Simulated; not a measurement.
The crystal is InTe (GaSe-type monolayer).

The cell holds 4 atoms: 2 In and 2 Te. Its edges and angles: a = 4.388 Å, b = 4.388 Å, c = 34.400 Å, α = 90.0°, β = 90.0°, γ = 120.0°. Vacuum lies along c.

```xyz
4
Lattice="4.3876 0.0000 0.0000 -2.1938 3.7998 0.0000 0.0000 0.0000 34.4000" Properties=species:S:1:pos:R:3
In    0.0000    2.5332   18.6111
In    0.0000    2.5332   15.7889
Te    2.1938    1.2666   19.9916
Te    2.1938    1.2666   14.4084
```

The structure was relaxed with PBE. The runs that relaxed it are not among those shown. Spin-orbit coupling is left out unless a run names it.

Gaps computed with an electronic-structure code without a self-energy: PBE 1.33 eV and PBE+SOC 1.22 eV.

**Question.** Estimate the G0W0@PBE gap with 6×6×1 mesh, 1502 empty bands, screening to 110 eV, PAW set soft_1 files.

About 2.33 eV: on its mesh the run moves the gap from 1.36 eV by +1.00 eV, and the mesh misses the edges by 0.03 eV. Spin-orbit coupling is not in that value; its −0.10 eV at the PBE level would bring it to about 2.23 eV. Bands and cutoff are finite, so the gap is not at the basis limit. The miss can reach some tenths of an eV and take either sign; the mesh is an error of its own. The mesh in the plane is coarse for a sheet; gap and any exciton binding can still move on denser ones. The many-body steps are scalar-relativistic: spin-orbit coupling is not in them.

Wall times of the underlying runs (InTe, 4 atoms, k-mesh 6×6×1, cutoff 420 eV), all on 1 × NVIDIA H100 80GB HBM3 (shared by up to 6 runs) with 3 threads of AMD EPYC 7R13 (Zen 3), shared host:

| run | level | empty bands | screening cutoff | frequencies | wall time |
| --- | --- | --- | --- | --- | --- |
| SCF and bands | PBE | – | – | – | 13 s |
| G0W0 | PBE | 1502 | 110 eV | contour deformation | 91 s |
| SCF and bands | PBE, spin-orbit | – | – | – | 15 s |

[Paths, hosts, dates, memory and timing lines, banners, echoed tables and standing remarks are left out of the program output.]

[Logs are printed without paths, hosts, clocks, repeated set-up lines and the standing remarks that a program may print on its own settings, such as how far it seeks lower states.]

[Runs of the session that timed out or met a known fault of the program may be left out.]

[Cells called generated may have been cut or substituted from an entry of the Crystallography Open Database or the Materials Project.]

[Hosts, paths, dates, database ids (printed as entryN), source tags and the programs' standing remarks are cut or masked in the printed files.]
